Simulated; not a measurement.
**BaS (001) on Al(100): work function and capacitance**

Wanted: Δφ, ε and EOT of BaS (001) on Al(100).

Method: plane-wave DFT, PBE-D3(BJ), built-in PAW.

### Step 1. Set-up

The cell holds 20 atoms: 20 Al. Its edges and angles: a = 6.390 Å, b = 6.390 Å, c = 24.085 Å, α = 90.0°, β = 90.0°, γ = 90.0°. Vacuum lies along c.

### Step 2. The bare metal

The metal alone, strained to the film's lattice, gives the work function from which the change is counted. The dipole correction removes the false field that a one-sided slab makes across the periodic vacuum, so each face gets a flat vacuum level of its own.

Input file input.yaml:

```yaml
crystal:
  lattice:
    - [6.3899999975, 0.0, 0.0]
    - [0.0, 6.3899999975, 0.0]
    - [0.0, 0.0, 24.0853507862]
  atoms:
    - { symbol: Al, position: [0.1, 0.7, 0.3736711198] }
    - { symbol: Al, position: [0.3, 0.1, 0.3736711198] }
    - { symbol: Al, position: [0.5, 0.5, 0.3736711198] }
    - { symbol: Al, position: [0.7, 0.9, 0.3736711198] }
    - { symbol: Al, position: [0.9, 0.3, 0.3736711198] }
    - { symbol: Al, position: [0.0, 0.0, 0.4578903733] }
    - { symbol: Al, position: [0.2, 0.4, 0.4578903733] }
    - { symbol: Al, position: [0.4, 0.8, 0.4578903733] }
    - { symbol: Al, position: [0.6, 0.2, 0.4578903733] }
    - { symbol: Al, position: [0.8, 0.6, 0.4578903733] }
    - { symbol: Al, position: [0.1, 0.7, 0.5421096267] }
    - { symbol: Al, position: [0.3, 0.1, 0.5421096267] }
    - { symbol: Al, position: [0.5, 0.5, 0.5421096267] }
    - { symbol: Al, position: [0.7, 0.9, 0.5421096267] }
    - { symbol: Al, position: [0.9, 0.3, 0.5421096267] }
    - { symbol: Al, position: [0.0, 0.0, 0.6263288802] }
    - { symbol: Al, position: [0.2, 0.4, 0.6263288802] }
    - { symbol: Al, position: [0.4, 0.8, 0.6263288802] }
    - { symbol: Al, position: [0.6, 0.2, 0.6263288802] }
    - { symbol: Al, position: [0.8, 0.6, 0.6263288802] }
kpoints:
  mp_grid: { grid: [6, 6, 1] }
hamiltonian:
  xc: pbe
  dispersion: d3bj
scf:
  occupations: { method: fermi_dirac, width: 0.1 }
  convergence: { dr2_threshold: 1.0e-09 }
efield:
  axis: 3
  dipole_correction: true
  ramp_position: 0.97
  ramp_width: 0.06
relax:
  f_tol: 0.01
  max_steps: 90
  constraints: [{ sites: [0, 1, 2, 3, 4, 5, 6, 7, 8, 9] }]
output:
  write_potential: true
  write_density: true
  volumetric_format: npy
```

Launch:

```bash
> dft run input.yaml --threads 4 --pin off --max-ram 12288MiB --backend cpu --events-out ev --progress --plain --runs-dir out
```

Numbers of over 12 decimals in the logs are rounded to 6 here.

Output:

```text
Engine: dft, aarch64-unknown-linux-gnu
Pseudopotentials: kind: paw
Pseudopotential: Al, paw, valence charge 3, recommended cutoff 420 eV (normal), Al.paw
Functional definition: PBE
  parameter kappa = 0.804
  parameter beta = 0.066725
  exchange = pbe_x(kappa = kappa, mu = beta*pi^2/3)
  correlation = pbe_c(beta = beta)
Crystal: 20 atoms, lattice volume = 983.455 Å³
Basis set: ecut = 420 eV, 19245 PW (Γ), exchange–correlation on 90×90×324 points (8 copies of the dense FFT grid, shifted against one another)
Bands: 50, of which v1, the nominal top of the filled ones, is band 30 counted from 1 (29 counted from 0)
Symmetry: 20 space group operations
k-points: 11 of 36
Non-local potential: Al, projectors of the file, l = 0: 2, l = 1: 2, l = 2: 1
PAW form: soft (Blöchl's): semilocal exchange-correlation on the pseudo side does not see the compensation charge
PAW one-centre angular grid: Al, 110 points (default); XC on 64 Gauss nodes
Initial density: superposition of atomic densities (neutral atoms: chi_scale 0, normalization atom), corrected by the library's trained network
Initial wavefunctions: pseudopotential atomic-orbital guess
Functional: x = pbe(κ = 0.804, μ = 0.219515), c = pbe(β = 0.066725)
SCF iter   1: F=—  HF=-10750.153084 eV  |F-HF|=—  |Δ(HF+E_count)|=         —  Δρ=1.12e-3  dr2=1.13e-1  ethr=1.77e-3  p=0.000 e·Å  D=3.17e-14 V/Å  ΔV_dip=-0.00 eV  dr2_dipole=5.91e-7  V_vac-E_F(+/−)=4.22/4.22 eV  ⟨swp⟩=9.3  Hψ=3248  notcnv=0  defer=2
efield: sawtooth ramp at fractional position 0.9700 (set: `efield.ramp_position`, or a place that a band, a saddle search or an elastic batch's reference lends), width 0.0600; the density the first Hamiltonian is built on has a dipole p = 0.000 e·Å; the dipole correction subtracts the counter field D = 3.17e-14 V/Å, which shifts the + side's vacuum level by -0.00 eV against the − side's; the planar-averaged density in the ramp window peaks in size at 6.9e-6 e/Å³
preconditioner: auto → LDOS  [metal: Δε(μ)=0.033 eV  Ē_g=6.099 eV  σ=0.100 eV  W_gap=0.08  n_scr=84 (ndim 8)  ℏωp=9.2 eV  f_vac=0.539  D(μ)=9.37/eV (n_scr^D=38)  β→1.0]
SCF iter   2: F=—  HF=-10750.147010 eV  |F-HF|=—  |Δ(HF+E_count)|=   6.07e-3  Δρ=3.28e-4  dr2=1.35e-3  ethr=1.88e-4  p=0.000 e·Å  D=2.21e-5 V/Å  ΔV_dip=-0.00 eV  dr2_dipole=7.76e-7  V_vac-E_F(+/−)=4.35/4.35 eV  ⟨swp⟩=2.1  Hψ=863  notcnv=0  defer=7
SCF iter   3: F=—  HF=-10750.147631 eV  |F-HF|=—  |Δ(HF+E_count)|=   6.20e-4  Δρ=5.79e-5  dr2=2.08e-4  ethr=2.25e-6  p=-0.000 e·Å  D=-1.94e-6 V/Å  ΔV_dip=0.00 eV  dr2_dipole=5.21e-9  V_vac-E_F(+/−)=4.35/4.35 eV  ⟨swp⟩=2.4  Hψ=939  notcnv=0  defer=7
SCF iter   4: F=—  HF=-10750.147641 eV  |F-HF|=—  |Δ(HF+E_count)|=   1.00e-5  Δρ=1.50e-5  dr2=1.53e-5  ethr=3.46e-7  p=-0.000 e·Å  D=-3.51e-7 V/Å  ΔV_dip=0.00 eV  dr2_dipole=3.11e-10  V_vac-E_F(+/−)=4.35/4.35 eV  ⟨swp⟩=2.1  Hψ=662  notcnv=0  defer=7
SCF iter   5: F=—  HF=-10750.147565 eV  |F-HF|=—  |Δ(HF+E_count)|=   7.61e-5  Δρ=2.50e-6  dr2=2.50e-7  ethr=2.55e-8  p=-0.000 e·Å  D=-2.57e-7 V/Å  ΔV_dip=0.00 eV  dr2_dipole=5.50e-10  V_vac-E_F(+/−)=4.35/4.35 eV  ⟨swp⟩=2.9  Hψ=906  notcnv=0  defer=7
SCF iter   6: F=—  HF=-10750.147607 eV  |F-HF|=—  |Δ(HF+E_count)|=   4.21e-5  Δρ=9.80e-7  dr2=2.36e-8  ethr=4.17e-10  p=0.000 e·Å  D=3.16e-7 V/Å  ΔV_dip=-0.00 eV  dr2_dipole=7.96e-11  V_vac-E_F(+/−)=4.35/4.35 eV  ⟨swp⟩=2.8  Hψ=960  notcnv=0  defer=7
SCF iter   7: F=—  HF=-10750.147607 eV  |F-HF|=—  |Δ(HF+E_count)|=   3.90e-8  Δρ=3.09e-7  dr2=7.75e-9  ethr=3.94e-11  p=-0.000 e·Å  D=-8.11e-9 V/Å  ΔV_dip=0.00 eV  dr2_dipole=5.97e-12  V_vac-E_F(+/−)=4.35/4.35 eV  ⟨swp⟩=2.4  Hψ=930  notcnv=0  defer=7
SCF iter   8: F=-10750.147607 eV  HF=-10750.147607 eV  |F-HF|=3.66e-10  |Δ(HF+E_count)|=   1.09e-8  Δρ=8.67e-8  dr2=6.56e-10  ethr=1.67e-12  p=0.000 e·Å  D=1.86e-9 V/Å  ΔV_dip=-0.00 eV  dr2_dipole=1.02e-12  V_vac-E_F(+/−)=4.35/4.35 eV  ⟨swp⟩=8.0  Hψ=3247  notcnv=0
SCF 1 converged in 8 iterations: F = -10750.147607 eV  dr2 = 6.56e-10
  greatest PAW one-centre occupation: 0.476 electrons in one spin orbital (limit 2), on the Al atom at site 19 (counted from 0), in its partial waves of l = 0
relax step   1: F+E_penalty+E_count = -10750.14760676 eV  Δ(F+E_penalty+E_count) = +0.000e0 eV  max|allowed force component| = 1.265e-1 eV/Å  Δτ_max = 0.0000 Å  (8 SCF iters, accepted)
Initial density: handed on by an earlier stage of this run
Initial wavefunctions: those handed on with the density
iter 1 solved again at ethr=1.13e-4 eV; its pass at ethr=3.10e-3 eV (dr2=6.76e-2 eV) is discarded
SCF iter   1: F=—  HF=-10750.162489 eV  |F-HF|=—  |Δ(HF+E_count)|=         —  Δρ=7.41e-4  dr2=6.81e-2  ethr=1.13e-4  p=0.000 e·Å  D=2.21e-9 V/Å  ΔV_dip=-0.00 eV  dr2_dipole=1.04e-2  V_vac-E_F(+/−)=4.37/4.37 eV  ⟨swp⟩=1.0  Hψ=1835  notcnv=0  defer=18
efield: sawtooth ramp at fractional position 0.9700 (set: `efield.ramp_position`, or a place that a band, a saddle search or an elastic batch's reference lends), width 0.0600; the density the first Hamiltonian is built on has a dipole p = 0.000 e·Å; the dipole correction subtracts the counter field D = 2.21e-9 V/Å, which shifts the + side's vacuum level by -0.00 eV against the − side's; the planar-averaged density in the ramp window peaks in size at 1.2e-7 e/Å³
preconditioner: auto → LDOS  [metal: Δε(μ)=0.015 eV  Ē_g=6.102 eV  σ=0.100 eV  W_gap=0.04  n_scr=84 (ndim 8)  ℏωp=9.2 eV  f_vac=0.538  D(μ)=9.11/eV (n_scr^D=36)  β→1.0]
SCF iter   2: F=—  HF=-10750.156012 eV  |F-HF|=—  |Δ(HF+E_count)|=   6.48e-3  Δρ=2.45e-4  dr2=1.03e-3  ethr=1.13e-4  p=0.001 e·Å  D=2.18e-4 V/Å  ΔV_dip=-0.01 eV  dr2_dipole=1.85e-5  V_vac-E_F(+/−)=4.35/4.36 eV  ⟨swp⟩=1.5  Hψ=622  notcnv=0  defer=18
SCF iter   3: F=—  HF=-10750.156042 eV  |F-HF|=—  |Δ(HF+E_count)|=   3.02e-5  Δρ=7.22e-5  dr2=2.13e-4  ethr=1.71e-6  p=0.002 e·Å  D=4.57e-4 V/Å  ΔV_dip=-0.01 eV  dr2_dipole=1.98e-8  V_vac-E_F(+/−)=4.35/4.36 eV  ⟨swp⟩=3.3  Hψ=1209  notcnv=0  defer=18
SCF iter   4: F=—  HF=-10750.156025 eV  |F-HF|=—  |Δ(HF+E_count)|=   1.68e-5  Δρ=2.15e-5  dr2=2.08e-5  ethr=3.55e-7  p=0.002 e·Å  D=3.42e-4 V/Å  ΔV_dip=-0.01 eV  dr2_dipole=1.16e-7  V_vac-E_F(+/−)=4.35/4.36 eV  ⟨swp⟩=2.4  Hψ=824  notcnv=0  defer=18
SCF iter   5: F=—  HF=-10750.155953 eV  |F-HF|=—  |Δ(HF+E_count)|=   7.28e-5  Δρ=4.05e-6  dr2=7.05e-7  ethr=3.46e-8  p=0.002 e·Å  D=3.18e-4 V/Å  ΔV_dip=-0.01 eV  dr2_dipole=3.41e-11  V_vac-E_F(+/−)=4.35/4.36 eV  ⟨swp⟩=2.6  Hψ=878  notcnv=0  defer=18
SCF iter   6: F=—  HF=-10750.155994 eV  |F-HF|=—  |Δ(HF+E_count)|=   4.10e-5  Δρ=6.78e-7  dr2=1.85e-8  ethr=1.18e-9  p=0.002 e·Å  D=3.10e-4 V/Å  ΔV_dip=-0.01 eV  dr2_dipole=1.84e-10  V_vac-E_F(+/−)=4.35/4.36 eV  ⟨swp⟩=2.5  Hψ=966  notcnv=0  defer=18
SCF iter   7: F=-10750.155994 eV  HF=-10750.155994 eV  |F-HF|=3.62e-9  |Δ(HF+E_count)|=   2.92e-8  Δρ=1.46e-7  dr2=5.14e-10  ethr=1.67e-12  p=0.002 e·Å  D=3.07e-4 V/Å  ΔV_dip=-0.01 eV  dr2_dipole=3.88e-11  V_vac-E_F(+/−)=4.35/4.36 eV  ⟨swp⟩=10.1  Hψ=3571  notcnv=0
SCF 2 converged in 7 iterations: F = -10750.155994 eV  dr2 = 5.14e-10
  greatest PAW one-centre occupation: 0.477 electrons in one spin orbital (limit 2), on the Al atom at site 19 (counted from 0), in its partial waves of l = 0
relax step   2: F+E_penalty+E_count = -10750.15599364 eV  Δ(F+E_penalty+E_count) = -8.387e-3 eV  max|allowed force component| = 2.693e-2 eV/Å  Δτ_max = 0.0391 Å  (7 SCF iters, accepted)
SCF iter   1: F=—  HF=-10750.156640 eV  |F-HF|=—  |Δ(HF+E_count)|=         —  Δρ=1.31e-4  dr2=2.11e-3  ethr=3.81e-5  p=0.002 e·Å  D=3.07e-4 V/Å  ΔV_dip=-0.01 eV  dr2_dipole=3.03e-4  V_vac-E_F(+/−)=4.35/4.36 eV  ⟨swp⟩=2.6  Hψ=1175  notcnv=0  defer=17
efield: sawtooth ramp at fractional position 0.9700 (set: `efield.ramp_position`, or a place that a band, a saddle search or an elastic batch's reference lends), width 0.0600; the density the first Hamiltonian is built on has a dipole p = 0.002 e·Å; the dipole correction subtracts the counter field D = 3.07e-4 V/Å, which shifts the + side's vacuum level by -0.01 eV against the − side's; the planar-averaged density in the ramp window peaks in size at 6.3e-8 e/Å³
preconditioner: auto → LDOS  [metal: Δε(μ)=0.052 eV  Ē_g=6.097 eV  σ=0.100 eV  W_gap=0.13  n_scr=84 (ndim 8)  ℏωp=9.2 eV  f_vac=0.538  D(μ)=9.22/eV (n_scr^D=36)  β→1.0]
SCF iter   2: F=—  HF=-10750.156436 eV  |F-HF|=—  |Δ(HF+E_count)|=   2.04e-4  Δρ=4.07e-5  dr2=2.63e-5  ethr=3.52e-6  p=0.001 e·Å  D=2.64e-4 V/Å  ΔV_dip=-0.01 eV  dr2_dipole=1.49e-6  V_vac-E_F(+/−)=4.35/4.36 eV  ⟨swp⟩=1.0  Hψ=638  notcnv=0  defer=17
SCF iter   3: F=—  HF=-10750.156362 eV  |F-HF|=—  |Δ(HF+E_count)|=   7.38e-5  Δρ=1.23e-5  dr2=5.62e-6  ethr=4.38e-8  p=0.001 e·Å  D=2.43e-4 V/Å  ΔV_dip=-0.01 eV  dr2_dipole=9.29e-11  V_vac-E_F(+/−)=4.35/4.36 eV  ⟨swp⟩=3.3  Hψ=1182  notcnv=0  defer=17
SCF iter   4: F=—  HF=-10750.156401 eV  |F-HF|=—  |Δ(HF+E_count)|=   3.96e-5  Δρ=2.46e-6  dr2=8.32e-8  ethr=9.37e-9  p=0.001 e·Å  D=2.59e-4 V/Å  ΔV_dip=-0.01 eV  dr2_dipole=8.65e-10  V_vac-E_F(+/−)=4.35/4.36 eV  ⟨swp⟩=2.5  Hψ=845  notcnv=0  defer=17
SCF iter   5: F=—  HF=-10750.156402 eV  |F-HF|=—  |Δ(HF+E_count)|=   2.02e-7  Δρ=4.48e-7  dr2=6.28e-9  ethr=1.39e-10  p=0.001 e·Å  D=2.58e-4 V/Å  ΔV_dip=-0.01 eV  dr2_dipole=2.23e-10  V_vac-E_F(+/−)=4.35/4.36 eV  ⟨swp⟩=2.6  Hψ=1030  notcnv=0  defer=17
SCF iter   6: F=-10750.156402 eV  HF=-10750.156402 eV  |F-HF|=1.12e-9  |Δ(HF+E_count)|=   1.79e-8  Δρ=8.72e-8  dr2=2.45e-10  ethr=1.67e-12  p=0.001 e·Å  D=2.60e-4 V/Å  ΔV_dip=-0.01 eV  dr2_dipole=8.93e-13  V_vac-E_F(+/−)=4.35/4.36 eV  ⟨swp⟩=9.5  Hψ=3198  notcnv=0
SCF 3 converged in 6 iterations: F = -10750.156402 eV  dr2 = 2.45e-10
relax step   3: F+E_penalty+E_count = -10750.15640159 eV  Δ(F+E_penalty+E_count) = -4.079e-4 eV  max|allowed force component| = 4.742e-4 eV/Å  Δτ_max = 0.0069 Å  (6 SCF iters, accepted)
NSCF: frozen V_eff on 11 k-points
the search or the solves at the SCF's close seem to have found levels that the self-consistency loop had missed (the run counts 1). By its estimate they hold under 1e-12 electrons; where the run keeps them, the occupations were computed again with them
WARN: The output density's exchange-correlation potential varies sharply where the density is thin. Do not read a vacuum level from v_tot or v_xc, or from such a field of the output density. On a cell that repeats whose density bears no net charge and no dipole along the vacuum's axis use v_es (v_loc + v_h of the components); under efield.dipole_correction with no amplitude use v_es + v_field, which holds any externa [...]
SCF converged after 6 iterations
Free energy (F): -10750.156402 eV
Harris-Foulkes:  -10750.156402 eV  (|F-HF|=1.12e-9)
Internal energy: -10749.861235 eV  (E = F + TS)
E sigma→0 (E₀):  -10750.008818 eV
Entropy (-TS):   -0.295167 eV (-14.758 meV/atom)
Fermi energy:    -0.185184 eV
Dipole field:    D = 0.000259 V/Å  (p = 0.001408 e·Å, saw-weighted, corrected)
Work function:   Φ+ = 4.3535 eV   Φ− = 4.3597 eV
Levels:          The Fermi level and band energies are counted from a zero that moves with the ramp; work functions are not
--- Per-component energies (eV) ---
  E_band       = -253.070527
  E_kinetic    = 430.070737
  E_local      = -13912.228237  (includes V_loc(G=0)·N_el)
  E_nonlocal   = 210.196830
  E_hartree    = 6825.527190
  E_xc         = -780.189829
  E_vxc        = -559.558254  (∫ρ·V_xc dr)
  E_paw        = -9345.864649  (= ΣΔE_a)
  E_vpaw       = -72.605251  (= ΣTr[D̂ρ^β])
  E_aug_tail   = -0.000043  (compensation charges beyond the density's cutoff)
  E_efield     = 0.000000  (sawtooth field / dipole correction)
  E_vefield    = 0.000174  (∫n·V_field dr)
  E_ewald      = 5827.441137
  E_disp       = -4.814369  (pairwise vdW)
  E_smearing   = -0.295167  (= −TS)
  E_closure    = -0.000000  (closes the sum)
  Σ components = -10750.156402   (vs F -10750.156402, Δ=0.00e0)
--- Forces (eV/Å), atoms counted from 1 ---
  atom   1  Al    -0.00000000     0.00000000    -0.04535406
  atom   2  Al    -0.00000000     0.00000000    -0.04535406
  atom   3  Al    -0.00000000     0.00000000    -0.04535406
  atom   4  Al    -0.00000000     0.00000000    -0.04535406
  atom   5  Al     0.00000000     0.00000000    -0.04535406
  atom   6  Al    -0.00000000    -0.00000000     0.04486623
  atom   7  Al    -0.00000000    -0.00000000     0.04486623
  atom   8  Al    -0.00000000    -0.00000000     0.04486623
  atom   9  Al    -0.00000000    -0.00000000     0.04486623
  atom  10  Al    -0.00000000    -0.00000000     0.04486623
  atom  11  Al    -0.00000000     0.00000000     0.00047423
  atom  12  Al    -0.00000000     0.00000000     0.00047423
  atom  13  Al    -0.00000000     0.00000000     0.00047423
  atom  14  Al    -0.00000000     0.00000000     0.00047423
  atom  15  Al    -0.00000000     0.00000000     0.00047423
  atom  16  Al     0.00000000    -0.00000000     0.00001337
  atom  17  Al     0.00000000    -0.00000000     0.00001337
  atom  18  Al     0.00000000     0.00000000     0.00001337
  atom  19  Al     0.00000000    -0.00000000     0.00001337
  atom  20  Al     0.00000000    -0.00000000     0.00001337
  max |Σ_I F_I| component: 1.14e-6 eV/Å
--- Band table (eV; the first three rows and the last of 11) ---
  k-point 0: bands = [... 26 lower, -1.0352, -1.0352, -1.0352, -0.2894, -0.2894, -0.2894, -0.2894, 1.1565, ... 16 higher]
  k-point 1: bands = [... 26 lower, -1.2376, -1.1956, -0.8927, -0.7660, 0.2169, 0.2837, 0.7946, 0.8469, ... 16 higher]
  k-point 2: bands = [... 26 lower, -0.6688, -0.6407, -0.5477, -0.3990, -0.2168, 0.2246, 0.4751, 0.5535, ... 16 higher]
  k-point 10: bands = [... 26 lower, -0.7611, -0.7611, -0.7611, -0.7611, -0.3779, -0.3779, -0.3779, -0.3779, ... 16 higher]
--- Relaxed structure (3 steps of the walk, 3 accepted, 0 SCFs on fresh bases) ---
  F+E_penalty+E_count = -10750.15640159 eV   max|allowed force component| = 4.742e-4 eV/Å
  atoms:
    - { symbol: Al, position: [0.100000, 0.7, 0.373671] }
    - { symbol: Al, position: [0.3, 0.100000, 0.373671] }
    - { symbol: Al, position: [0.5, 0.5, 0.373671] }
    - { symbol: Al, position: [0.7, 0.9, 0.373671] }
    - { symbol: Al, position: [0.9, 0.3, 0.373671] }
    - { symbol: Al, position: [0.0, 0.0, 0.4578903733] }
    - { symbol: Al, position: [0.200000, 0.400000, 0.4578903733] }
    - { symbol: Al, position: [0.400000, 0.800000, 0.4578903733] }
    - { symbol: Al, position: [0.6, 0.200000, 0.4578903733] }
    - { symbol: Al, position: [0.800000, 0.6, 0.4578903733] }
    - { symbol: Al, position: [0.100000, 0.7, 0.540775] }
    - { symbol: Al, position: [0.3, 0.100000, 0.540775] }
    - { symbol: Al, position: [0.5, 0.5, 0.540775] }
    - { symbol: Al, position: [0.7, 0.9, 0.540775] }
    - { symbol: Al, position: [0.9, 0.3, 0.540775] }
    - { symbol: Al, position: [0, 0, 0.625807] }
    - { symbol: Al, position: [0.200000, 0.400000, 0.625807] }
    - { symbol: Al, position: [0.400000, 0.800000, 0.625807] }
    - { symbol: Al, position: [0.6, 0.200000, 0.625807] }
    - { symbol: Al, position: [0.800000, 0.6, 0.625807] }
```

It took 36 s on 4 threads of Arm Neoverse V1, shared host; peak memory 1.5 GiB.

The steps of the relaxation:

```csv
step,energy less that of the first step (eV),largest force component (eV/Å)
1,0.0000,0.1265
2,-0.0084,0.0269
3,-0.0088,0.0005
```

The run keeps the 20 symmetry operations that it works with, so distortions that break them were not tested.

The atoms that moved most (Å):

```
atom     dx     dy      dz  length
Al13  0.000  0.000  -0.032   0.032
Al14  0.000  0.000  -0.032   0.032
Al11  0.000  0.000  -0.032   0.032
Al15  0.000  0.000  -0.032   0.032
Al12  0.000  0.000  -0.032   0.032
Al16  0.000  0.000  -0.013   0.013
Al18  0.000  0.000  -0.013   0.013
Al17  0.000  0.000  -0.013   0.013
```

Numbers from this step:

```yaml
energy_at_zero_smearing: -10750.0088 eV
work_function_upper_face: 4.353 eV
dipole_along_the_normal: 0.001408 e·Å
```

Running mean over 2.028 and then 3.195 Å of the planar mean; the ramp of the sawtooth is left out. Table of electron's electrostatic potential energy less the Fermi level by z:

```csv
z (Å),electron's electrostatic potential energy less the Fermi level (eV)
3.0,4.36
3.5,4.36
4.0,4.36
4.5,4.35
5.0,4.32
5.5,4.23
6.0,3.94
6.5,3.30
7.0,2.29
7.5,1.01
8.0,-0.347
8.5,-1.68
9.0,-2.89
9.5,-3.80
10.0,-4.34
10.5,-4.55
11.0,-4.62
11.5,-4.63
12.0,-4.63
12.5,-4.61
13.0,-4.59
13.5,-4.53
14.0,-4.34
14.5,-3.86
15.0,-3.01
15.5,-1.85
16.0,-0.533
16.5,0.816
17.0,2.11
17.5,3.17
18.0,3.87
18.5,4.20
19.0,4.31
19.5,4.34
20.0,4.35
20.5,4.35
21.0,4.35
```

The relaxation took 3 steps and lowered the energy by 0.0088 eV; the largest force on the free atoms ends at 4.7e-4 eV/Å.

The work function of the upper face is 4.35 eV.

(Part 1 of 6 ends here.)

[Logs are printed without paths, hosts, clocks, repeated set-up lines and the standing remarks that a program may print on its own settings, such as how far it seeks lower states.]

[Hosts, paths, dates, database ids (printed as entryN), source tags and the programs' standing remarks are cut or masked in the printed files.]

[Maps of the electrostatic potential energy from the program leave out the sawtooth potential of an applied field or a dipole correction, so their vacuum need not be flat; planar profiles and work functions include it.]
